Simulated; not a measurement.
Entries from a set of simulations; values are calculated unless marked as measured.

## Mn2InMo4: relaxing a made-up structure

Symmetry: R-3m, No. 166, trigonal system. Conventional cell: a = 3.564 Å, b = 3.564 Å, c = 33.245 Å, α = 90.00°, β = 90.00°, γ = 120.00°. In has 6 Mo at 3.10 Å nearest. Nearest to Mo lie 3 Mn at 2.35 Å and 3 Mo at 3.07 Å and 3 In at 3.10 Å. Nearest to Mo lie 3 Mn at 2.35 Å. Nearest to Mn lie 6 Mo at 2.35 Å. Farther neighbours are not listed.

```
In Mo Mn
1.0
     1.78182    1.02873   11.08151
    -1.78182    1.02873   11.08151
     0.00000   -2.05746   11.08151
In Mo Mn
1 4 2
Cartesian
  0.0000 0.0000 0.0000
  0.0000 0.0000 24.4840
  0.0000 0.0000 8.7606
  0.0000 0.0000 28.6434
  0.0000 0.0000 4.6011
  0.0000 0.0000 18.7062
  0.0000 0.0000 14.5383
```

```
method               : DFT, PBE, plane-wave PAW, files of the set soft_1, scalar-relativistic, ferromagnetic start, cell and ions relaxed at zero pressure; PAW set soft_1
program              : unnamed code
settings             : cutoff 420 eV, 9×9×9 k-mesh, Fermi-Dirac occupations, smearing width 0.05 eV, collinear spin, PAW set soft 1, starting moments 0 1 1 1 1 4 4 μB
cost                 : 1 run, 2 min in all on 4 threads of AMD EPYC 9B45 (Zen 5), shared host (the runs of this entry)
notes                : The program’s warnings: seeded moment not kept.
space group, relaxed : R-3m
conventional cell    : a = 3.564, b = 3.564, c = 33.245 Å; α = 90.0°, β = 90.0°, γ = 120.0°
volume per atom      : 17.41 Å³ (guess 17.76)
total moment         : 0.00 μB in the cell of 7 atoms
```

Mn2InMo4 relaxes to R-3m with a = 3.564, b = 3.564 and c = 33.245 Å. The guessed volume was 2 % too large.

[Logs are printed without paths, hosts, clocks, repeated set-up lines and the standing remarks that a program may print on its own settings, such as how far it seeks lower states.]

[Hosts, paths, dates, database ids (printed as entryN), source tags and the programs' standing remarks are cut or masked in the printed files.]
